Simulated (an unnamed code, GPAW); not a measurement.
# Screening of a field by 1T-CdBrI monolayer

Aim: the dipole that a field along the normal induces in 1T-CdBrI monolayer.

Main program and level: GPAW 26.7.0 and the unnamed code; unnamed-code plane waves; layer without images along its normal, relaxation of atoms and in-plane cell; PAW set soft_1, in the first sound run; inputs show where later runs differ.

## 1. The structure

The cell holds 3 atoms: 1 I, 1 Cd and 1 Br. Its edges and angles: a = 4.200 Å, b = 4.200 Å, c = 18.260 Å, α = 90.0°, β = 90.0°, γ = 120.0°. Vacuum lies along c.

## 2. Relaxation

The atoms are relaxed first, since the surface dipole, and with it the work function, follows the positions of the outer layers.

Input file input.yaml:

```yaml
crystal:
  lattice:
    - [4.2, 0.0, 0.0]
    - [-2.1, 3.6373066959, 0.0]
    - [0.0, 0.0, 18.2597564834]
  atoms:
    - { symbol: I, position: [0.6666666667, 0.3333333333, 0.4381219436] }
    - { symbol: Cd, position: [0.0, 0.0, 0.512354286] }
    - { symbol: Br, position: [0.3333333333, 0.6666666667, 0.5618780564] }
  periodic: [true, true, false]
kpoints:
  mp_grid: { grid: [9, 9, 1] }
hamiltonian:
  xc: pbe
  pseudopotentials: { kind: paw, paw: { folder: soft_1 } }
scf:
  occupations: { method: fermi_dirac, width: 0.05 }
relax:
  f_tol: 0.01
  max_steps: 90
  cell: {}
```

Started as:

```console
dft run input.yaml --threads 4 --pin off --max-ram 8192MiB --backend cpu --events-out ev --progress --plain --runs-dir out
```

Numbers of over 12 decimals in the logs are rounded to 6 here.

The log of the run:

```text
Warning: crystal.periodic: the lattice vector that does not repeat stood 0.000° off the slab's normal, 18.260 Å along it as the deck builds it. The run solves the slab on a vector along the normal, 28.320 Å long, with every atom where it was (on the deck's vector they left 16.00 Å outside them, and the widest stretch free of ions among them is 1.36 Å). A fractional position that the run reports is one of the run's ce [...]
crystal.periodic: the lattice vector that does not repeat stood 0.000° off the slab's normal, 18.260 Å along it as the deck builds it. The run solves the slab on a vector along the normal, 28.320 Å long, with every atom where it was (on the deck's vector they left 16.00 Å outside them, and the widest stretch free of ions among them is 1.36 Å). A fractional position that the run reports is one of the run's cell, which [...]
Engine: dft, x86_64-unknown-linux-gnu
Pseudopotentials: kind: paw
Pseudopotential: I, paw, valence charge 17, recommended cutoff 420 eV (normal), soft_1/I.paw
Pseudopotential: Cd, paw, valence charge 20, recommended cutoff 420 eV (normal), soft_1/Cd.paw
Pseudopotential: Br, paw, valence charge 7, recommended cutoff 420 eV (normal), soft_1/Br.paw
Functional definition: PBE
  parameter kappa = 0.804
  parameter beta = 0.066725
  exchange = pbe_x(kappa = kappa, mu = beta*pi^2/3)
  correlation = pbe_c(beta = beta)
Crystal: 3 atoms, lattice volume = 432.628 Å³
Basis set: ecut = 420 eV, 8309 PW (Γ), exchange–correlation on 60×60×384 points (8 copies of the dense FFT grid, shifted against one another)
Bands: 27, of which v1, the nominal top of the filled ones, is band 22 counted from 1 (21 counted from 0)
Symmetry: 6 space group operations
Space group: P3m1 (ITA 156), of the structure as read, at distance tolerance 7.6e-5 Å
k-points: 12 of 81 (time reversal used)
Non-local potential: I, projectors of the file, l = 0: 2, l = 1: 2, l = 2: 2, l = 3: 1
Non-local potential: Cd, projectors of the file, l = 0: 3, l = 1: 2, l = 2: 2, l = 3: 1
Non-local potential: Br, projectors of the file, l = 0: 2, l = 1: 2, l = 2: 2
PAW form: soft (Blöchl's): semilocal exchange-correlation on the pseudo side does not see the compensation charge
PAW one-centre angular grid: I, 590 points (default); XC on 64 Gauss nodes
PAW one-centre angular grid: Cd, 590 points (default); XC on 64 Gauss nodes
PAW one-centre angular grid: Br, 110 points (default); XC on 64 Gauss nodes
Initial density: superposition of atomic densities (neutral atoms: chi_scale 0, normalization atom)
Initial wavefunctions: pseudopotential atomic-orbital guess
Functional: x = pbe(κ = 0.804, μ = 0.219515), c = pbe(β = 0.066725)
iter 1 solved again at ethr=2.87e-3 eV; its pass at ethr=3.10e-3 eV (dr2=1.26e0 eV) is discarded
SCF iter   1: F=—  HF=-18551.762123 eV  |F-HF|=—  |Δ(HF+E_count)|=         —  Δρ=1.14e-2  dr2=1.24e0  ethr=2.87e-3  ⟨swp⟩=1.2  Hψ=3145  notcnv=0
preconditioner: auto → Resta (q_TF=auto, 1.864 Å⁻¹)  ε∞=1.6  [insulator: Δε(μ)=3.241 eV  Ē_g=11.779 eV  σ=0.050 eV  W_gap=1.00  n_scr=58 (ndim 8)  ℏωp=9.1 eV  f_vac=0.785  D(μ)=0.00/eV (n_scr^D=0)  ε∞_Penn≈1.6  vacuum switching on, ρ_ref=1.0e-2 e/Å³]
SCF iter   2: F=—  HF=-18551.377905 eV  |F-HF|=—  |Δ(HF+E_count)|=   3.84e-1  Δρ=5.45e-3  dr2=1.27e-1  ethr=2.81e-3  ⟨swp⟩=3.8  Hψ=849  notcnv=0  defer=6
SCF iter   3: F=—  HF=-18551.347183 eV  |F-HF|=—  |Δ(HF+E_count)|=   3.07e-2  Δρ=2.25e-3  dr2=4.32e-2  ethr=2.90e-4  ⟨swp⟩=5.3  Hψ=956  notcnv=0  defer=11
SCF iter   4: F=—  HF=-18551.341758 eV  |F-HF|=—  |Δ(HF+E_count)|=   5.42e-3  Δρ=9.33e-4  dr2=7.52e-3  ethr=9.82e-5  ⟨swp⟩=4.7  Hψ=666  notcnv=0  defer=11
SCF iter   5: F=—  HF=-18551.341164 eV  |F-HF|=—  |Δ(HF+E_count)|=   5.95e-4  Δρ=3.72e-4  dr2=3.61e-4  ethr=1.71e-5  ⟨swp⟩=2.8  Hψ=573  notcnv=0  defer=11
SCF iter   6: F=—  HF=-18551.341290 eV  |F-HF|=—  |Δ(HF+E_count)|=   1.26e-4  Δρ=9.01e-5  dr2=1.89e-5  ethr=8.20e-7  ⟨swp⟩=3.2  Hψ=723  notcnv=0  defer=11
SCF iter   7: F=—  HF=-18551.341175 eV  |F-HF|=—  |Δ(HF+E_count)|=   1.15e-4  Δρ=1.83e-5  dr2=2.59e-6  ethr=4.29e-8  ⟨swp⟩=3.3  Hψ=646  notcnv=0  defer=11
SCF iter   8: F=-18551.341175 eV  HF=-18551.341175 eV  |F-HF|=4.41e-8  |Δ(HF+E_count)|=   4.76e-8  Δρ=5.36e-6  dr2=9.64e-8  ethr=2.27e-10  ⟨swp⟩=6.1  Hψ=1884  notcnv=0
SCF 1 converged in 8 iterations: F = -18551.341175 eV  dr2 = 9.64e-8
  greatest PAW one-centre occupation: 1.000 electrons in one spin orbital (limit 2), on the Cd atom at site 1 (counted from 0), in its partial waves of l = 0
relax step   1: F+E_penalty+E_count = -18551.34117469 eV  Δ(F+E_penalty+E_count) = +0.000e0 eV  max|allowed force component| = 3.390e0 eV/Å  Δτ_max = 0.0000 Å  P = +9.801 N/m  Ω = 432.628 Å³  fix = [c, alpha, beta]  reactions: c +0.000 N/m  (8 SCF iters, dr2 threshold 1.00e-7 eV, accepted)
Crystal: 3 atoms, lattice volume = 440.329 Å³
Basis set: ecut = 420 eV, 8549 PW (Γ), exchange–correlation on 60×60×384 points (8 copies of the dense FFT grid, shifted against one another)
Initial density: handed on by an earlier stage of this run
Initial wavefunctions: those handed on with the density
iter 1 solved again at ethr=4.53e-5 eV; its pass at ethr=3.10e-3 eV (dr2=2.00e-2 eV) is discarded
SCF iter   1: F=—  HF=-18552.410288 eV  |F-HF|=—  |Δ(HF+E_count)|=         —  Δρ=2.40e-3  dr2=1.87e-2  ethr=4.53e-5  ⟨swp⟩=3.2  Hψ=2620  notcnv=0
preconditioner: auto → Resta (q_TF=auto, 1.859 Å⁻¹)  ε∞=1.6  [insulator: Δε(μ)=2.754 eV  Ē_g=11.823 eV  σ=0.050 eV  W_gap=1.00  n_scr=58 (ndim 8)  ℏωp=9.0 eV  f_vac=0.776  D(μ)=0.00/eV (n_scr^D=0)  ε∞_Penn≈1.6  vacuum switching on, ρ_ref=1.0e-2 e/Å³]
SCF iter   2: F=—  HF=-18552.408030 eV  |F-HF|=—  |Δ(HF+E_count)|=   2.26e-3  Δρ=1.16e-3  dr2=3.09e-3  ethr=4.25e-5  ⟨swp⟩=2.2  Hψ=472  notcnv=0
SCF iter   3: F=—  HF=-18552.408662 eV  |F-HF|=—  |Δ(HF+E_count)|=   6.32e-4  Δρ=3.12e-4  dr2=6.59e-4  ethr=7.03e-6  ⟨swp⟩=2.7  Hψ=503  notcnv=0
SCF iter   4: F=—  HF=-18552.408688 eV  |F-HF|=—  |Δ(HF+E_count)|=   2.56e-5  Δρ=1.29e-4  dr2=3.13e-4  ethr=1.50e-6  ⟨swp⟩=3.5  Hψ=629  notcnv=0
SCF iter   5: F=—  HF=-18552.408643 eV  |F-HF|=—  |Δ(HF+E_count)|=   4.50e-5  Δρ=4.86e-5  dr2=8.22e-6  ethr=7.11e-7  ⟨swp⟩=2.6  Hψ=401  notcnv=0
SCF iter   6: F=—  HF=-18552.408482 eV  |F-HF|=—  |Δ(HF+E_count)|=   1.60e-4  Δρ=2.14e-5  dr2=1.37e-6  ethr=1.87e-8  ⟨swp⟩=3.2  Hψ=692  notcnv=0
SCF iter   7: F=-18552.408483 eV  HF=-18552.408483 eV  |F-HF|=6.68e-8  |Δ(HF+E_count)|=   3.18e-7  Δρ=5.96e-6  dr2=1.02e-7  ethr=6.82e-10  ⟨swp⟩=6.8  Hψ=1417  notcnv=0
SCF 2 converged in 7 iterations: F = -18552.408483 eV  dr2 = 1.02e-7
[...]
iter 1 solved again at ethr=9.19e-5 eV; its pass at ethr=3.10e-3 eV (dr2=4.04e-2 eV) is discarded
SCF iter   1: F=—  HF=-18552.832729 eV  |F-HF|=—  |Δ(HF+E_count)|=         —  Δρ=2.19e-3  dr2=3.73e-2  ethr=9.19e-5  ⟨swp⟩=2.7  Hψ=2247  notcnv=0
preconditioner: auto → Resta (q_TF=auto, 1.858 Å⁻¹)  ε∞=1.6  [insulator: Δε(μ)=2.549 eV  Ē_g=11.594 eV  σ=0.050 eV  W_gap=1.00  n_scr=58 (ndim 8)  ℏωp=9.0 eV  f_vac=0.765  D(μ)=0.00/eV (n_scr^D=0)  ε∞_Penn≈1.6  vacuum switching on, ρ_ref=9.7e-3 e/Å³]
SCF iter   2: F=—  HF=-18552.827052 eV  |F-HF|=—  |Δ(HF+E_count)|=   5.68e-3  Δρ=1.17e-3  dr2=1.10e-2  ethr=8.47e-5  ⟨swp⟩=4.3  Hψ=549  notcnv=0
SCF iter   3: F=—  HF=-18552.825857 eV  |F-HF|=—  |Δ(HF+E_count)|=   1.19e-3  Δρ=6.37e-4  dr2=2.34e-3  ethr=2.50e-5  ⟨swp⟩=2.8  Hψ=569  notcnv=0  defer=4
SCF iter   4: F=—  HF=-18552.825779 eV  |F-HF|=—  |Δ(HF+E_count)|=   7.86e-5  Δρ=3.04e-4  dr2=4.46e-4  ethr=5.31e-6  ⟨swp⟩=2.5  Hψ=472  notcnv=0  defer=4
SCF iter   5: F=—  HF=-18552.825777 eV  |F-HF|=—  |Δ(HF+E_count)|=   1.52e-6  Δρ=8.51e-5  dr2=2.63e-5  ethr=1.01e-6  ⟨swp⟩=2.7  Hψ=451  notcnv=0  defer=4
SCF iter   6: F=—  HF=-18552.825664 eV  |F-HF|=—  |Δ(HF+E_count)|=   1.13e-4  Δρ=1.91e-5  dr2=1.64e-6  ethr=5.98e-8  ⟨swp⟩=3.3  Hψ=628  notcnv=0  defer=4
SCF iter   7: F=-18552.825665 eV  HF=-18552.825665 eV  |F-HF|=5.61e-8  |Δ(HF+E_count)|=   8.66e-7  Δρ=4.41e-6  dr2=7.05e-8  ethr=6.82e-10  ⟨swp⟩=6.9  Hψ=1438  notcnv=0
SCF 3 converged in 7 iterations: F = -18552.825665 eV  dr2 = 7.05e-8
relax step   3: F+E_penalty+E_count = -18552.82566520 eV  Δ(F+E_penalty+E_count) = -4.172e-1 eV  max|allowed force component| = 7.120e-1 eV/Å  Δτ_max = 0.1948 Å  P = +1.097 N/m  Ω = 440.866 Å³  energy of the carried Pulay correction = -2.458e-4 eV  fix = [c, alpha, beta]  reactions: c +0.000 N/m  (7 SCF iters, dr2 threshold 3.00e-7 eV, accepted)
[...]
relax step   4: F+E_penalty+E_count = -18552.88828807 eV  Δ(F+E_penalty+E_count) = -6.262e-2 eV  max|allowed force component| = 2.944e-1 eV/Å  Δτ_max = 0.2000 Å  P = -0.608 N/m  Ω = 436.999 Å³  energy of the carried Pulay correction = -1.310e-4 eV  fix = [c, alpha, beta]  reactions: c -0.000 N/m  (7 SCF iters, dr2 threshold 3.00e-7 eV, accepted)
[...]
relax step   5: F+E_penalty+E_count = -18552.90401451 eV  Δ(F+E_penalty+E_count) = -1.573e-2 eV  max|allowed force component| = 5.726e-2 eV/Å  Δτ_max = 0.0539 Å  P = -0.169 N/m  Ω = 437.213 Å³  energy of the carried Pulay correction = -1.373e-4 eV  fix = [c, alpha, beta]  reactions: c -0.000 N/m  (6 SCF iters, dr2 threshold 3.00e-7 eV, accepted)
[...]
relax step   6: F+E_penalty+E_count = -18552.90464889 eV  Δ(F+E_penalty+E_count) = -6.344e-4 eV  max|allowed force component| = 2.660e-2 eV/Å  Δτ_max = 0.0058 Å  P = -0.067 N/m  Ω = 436.123 Å³  energy of the carried Pulay correction = -1.048e-4 eV  fix = [c, alpha, beta]  reactions: c -0.000 N/m  (4 SCF iters, dr2 threshold 2.05e-7 eV, accepted)
[...]
relax step   7: F+E_penalty+E_count = -18552.90486460 eV  Δ(F+E_penalty+E_count) = -2.157e-4 eV  max|allowed force component| = 4.875e-3 eV/Å  Δτ_max = 0.0035 Å  P = -0.015 N/m  Ω = 434.930 Å³  energy of the carried Pulay correction = -6.913e-5 eV  fix = [c, alpha, beta]  reactions: c -0.000 N/m  (5 SCF iters, dr2 threshold 4.42e-8 eV, accepted)
Initial wavefunctions: pseudopotential atomic-orbital guess (no wavefunctions were taken with the density)
iter 1 solved again at ethr=2.49e-6 eV; its pass at ethr=3.10e-3 eV (dr2=1.10e-3 eV) is discarded
SCF iter   1: F=—  HF=-18552.903627 eV  |F-HF|=—  |Δ(HF+E_count)|=         —  Δρ=5.09e-5  dr2=2.98e-7  ethr=2.49e-6  ⟨swp⟩=4.4  Hψ=3623  notcnv=0
eigensolver tolerance schedule: the retry pair's looser diagonalisation over-reported the residual by 3678.77 of it (diagonalisation noise at an unbounded share of the residual, at the tolerance the schedule requests for it); recorded, not acted on — ethr = c·dr2/N_el stays at c = 1.0e-1
preconditioner: auto → Resta (q_TF=auto, 1.862 Å⁻¹)  ε∞=1.6  [insulator: Δε(μ)=2.557 eV  Ē_g=11.414 eV  σ=0.050 eV  W_gap=1.00  n_scr=58 (ndim 8)  ℏωp=9.1 eV  f_vac=0.756  D(μ)=0.00/eV (n_scr^D=0)  ε∞_Penn≈1.6  vacuum switching on, ρ_ref=9.4e-3 e/Å³]
SCF iter   2: F=—  HF=-18552.904416 eV  |F-HF|=—  |Δ(HF+E_count)|=   7.90e-4  Δρ=2.55e-5  dr2=9.01e-8  ethr=6.78e-10  ⟨swp⟩=4.8  Hψ=1049  notcnv=0
SCF iter   3: F=—  HF=-18552.904847 eV  |F-HF|=—  |Δ(HF+E_count)|=   4.31e-4  Δρ=7.08e-6  dr2=6.88e-8  ethr=2.05e-10  ⟨swp⟩=3.1  Hψ=552  notcnv=0
SCF iter   4: F=—  HF=-18552.904916 eV  |F-HF|=—  |Δ(HF+E_count)|=   6.83e-5  Δρ=1.29e-6  dr2=4.57e-9  ethr=1.56e-10  ⟨swp⟩=2.9  Hψ=453  notcnv=0
SCF iter   5: F=—  HF=-18552.904921 eV  |F-HF|=—  |Δ(HF+E_count)|=   5.31e-6  Δρ=3.49e-7  dr2=2.30e-10  ethr=1.04e-11  ⟨swp⟩=3.2  Hψ=528  notcnv=0
SCF iter   6: F=—  HF=-18552.904922 eV  |F-HF|=—  |Δ(HF+E_count)|=   6.62e-7  Δρ=1.03e-7  dr2=4.85e-11  ethr=1.00e-12  ⟨swp⟩=3.1  Hψ=581  notcnv=0
SCF iter   7: F=-18552.904922 eV  HF=-18552.904922 eV  |F-HF|=2.98e-10  |Δ(HF+E_count)|=   7.29e-8  Δρ=2.54e-8  dr2=4.27e-12  ethr=1.00e-12  ⟨swp⟩=9.4  Hψ=1789  notcnv=0
SCF 8 converged in 7 iterations: F = -18552.904922 eV  dr2 = 4.27e-12
relax step   8: F+E_penalty+E_count = -18552.90492171 eV  Δ(F+E_penalty+E_count) = -5.711e-5 eV  max|allowed force component| = 4.905e-3 eV/Å  Δτ_max = 0.0000 Å  P = -0.017 N/m  Ω = 434.930 Å³  fix = [c, alpha, beta]  reactions: c -0.000 N/m  stress off target by 1.73e-2 N/m on what of the cell is left free  SCF on the basis re-selected at this cell (its energy is not comparable with the rows above)  (7 SCF iters)
basis re-selected at this cell: Δ(F+E_penalty+E_count) = -5.711e-5 eV, ΔP = -0.002 N/m vs the last step (what re-selecting the basis moved, of the pressure what is left beyond the Pulay correction that the steps carried, after the strain that the cell walked since its last selection, with what the two solves' SCF thresholds leave and, on support functions, any second-order correction that the steps lacked; it is no m [...]
SCF converged after 7 iterations
Free energy (F): -18552.904922 eV
Harris-Foulkes:  -18552.904922 eV  (|F-HF|=2.98e-10)
Internal energy: -18552.904922 eV  (E = F + TS)
E sigma→0 (E₀):  -18552.904922 eV
Fermi energy:    -5.160687 eV
--- Per-component energies (eV) ---
  E_band       = -1442.804027
  E_kinetic    = 729.554862
  E_local      = -70171.367181  (includes V_loc(G=0)·N_el)
  E_nonlocal   = 287.975062
  E_hartree    = 34508.853720
  E_xc         = -460.080782
  E_vxc        = -414.229263  (∫ρ·V_xc dr)
  E_paw        = -11197.592727  (= ΣΔE_a)
  E_vpaw       = -892.443075  (= ΣTr[D̂ρ^β])
  E_aug_tail   = -0.002160  (compensation charges beyond the density's cutoff)
  E_ewald      = 27749.754286
  E_smearing   = -0.000000  (= −TS)
  E_closure    = 0.000000  (closes the sum)
  Σ components = -18552.904922   (vs F -18552.904922, Δ=0.00e0)
--- Forces (eV/Å), atoms counted from 1 ---
  atom   1  I      0.00000000     0.00000000    -0.00460617
  atom   2  Cd     0.00000000    -0.00000000    -0.00029872
  atom   3  Br     0.00000000     0.00000000     0.00490497
  max |Σ_I F_I| component: 7.94e-8 eV/Å
--- 2D stress c σ (N/m, compression-positive) ---
       -0.017267      -0.000000       0.000000
       -0.000000      -0.017267      -0.000000
        0.000000      -0.000000      -0.000000
  P = ½ c Tr σ = -0.0173 N/m
--- Relaxed structure (7 steps of the walk, 7 accepted, 1 SCFs on fresh bases) ---
  F+E_penalty+E_count = -18552.90492171 eV   max|allowed force component| = 4.905e-3 eV/Å   (the final SCF, on the basis selected at the relaxed cell)
  cell:  # Å, volume = 434.9298 Å³
    - [4.211157, 0, 0]
    - [-2.105578, 3.646969, 0]
    - [0, 0, 28.319513]
  atoms:
    - { symbol: I, position: [0.666667, 0.333333, 0.265875] }
    - { symbol: Cd, position: [-1.1729953760217636e-18, 0, 0.328004] }
    - { symbol: Br, position: [0.333333, 0.666667, 0.381252] }
```

Run time: 22 s. Hardware: 4 threads of Intel Xeon Platinum 8488C (Sapphire Rapids), shared host; peak memory 0.87 GiB.

The steps of the relaxation:

```
step  energy less that of the first step (eV)  largest force component (eV/Å)  volume (Å³)
   1                                   0.0000                          3.3898       432.63
   2                                  -1.0673                          1.8872       440.33
   3                                  -1.4845                          0.7120       440.87
   4                                  -1.5471                          0.2944       437.00
   5                                  -1.5628                          0.0573       437.21
   6                                  -1.5635                          0.0266       436.12
   7                                  -1.5637                          0.0049       434.93
  8*                                  -1.5637                          0.0049       434.93
```

Relaxation steps marked * repeat the geometry before them on a plane-wave basis chosen anew for their cell, so energy and pressure can jump there.

Forces are held to the 6 operations that the run works with; a distortion that breaks them can't arise in this run.

```
cell as run  before  after  change
      a (Å)   4.200  4.211  +0.3 %
      b (Å)   4.200  4.211  +0.3 %
```

The atoms that moved most (Å, along periodic axes as changes of fractional coordinates times the final cell, across vacuum about the mean position):

```
atom     dx     dy      dz  length
 Br3  0.000  0.000   0.537   0.537
  I1  0.000  0.000  -0.471   0.471
 Cd2  0.000  0.000  -0.067   0.067
```

The relaxed structure:

```xyz
3
Lattice="4.2112 0.0000 0.0000 -2.1056 3.6470 0.0000 0.0000 0.0000 28.3195" Properties=species:S:1:pos:R:3
I     2.1056    1.2157    7.5295
Cd    0.0000    0.0000    9.2889
Br    0.0000    2.4313   10.7969
```

This step gave:

```yaml
free_energy: -18552.9049 eV
gap_by_band_count: 2.557 eV
symmetry_operations: 6
```

The relaxation lowered the energy of the cell by 1.56 eV.

(Part 1 of 3 ends here.)

[Logs are printed without paths, hosts, clocks, repeated set-up lines and the standing remarks that a program may print on its own settings, such as how far it seeks lower states.]

[Hosts, paths, dates, database ids (printed as entryN), source tags and the programs' standing remarks are cut or masked in the printed files.]
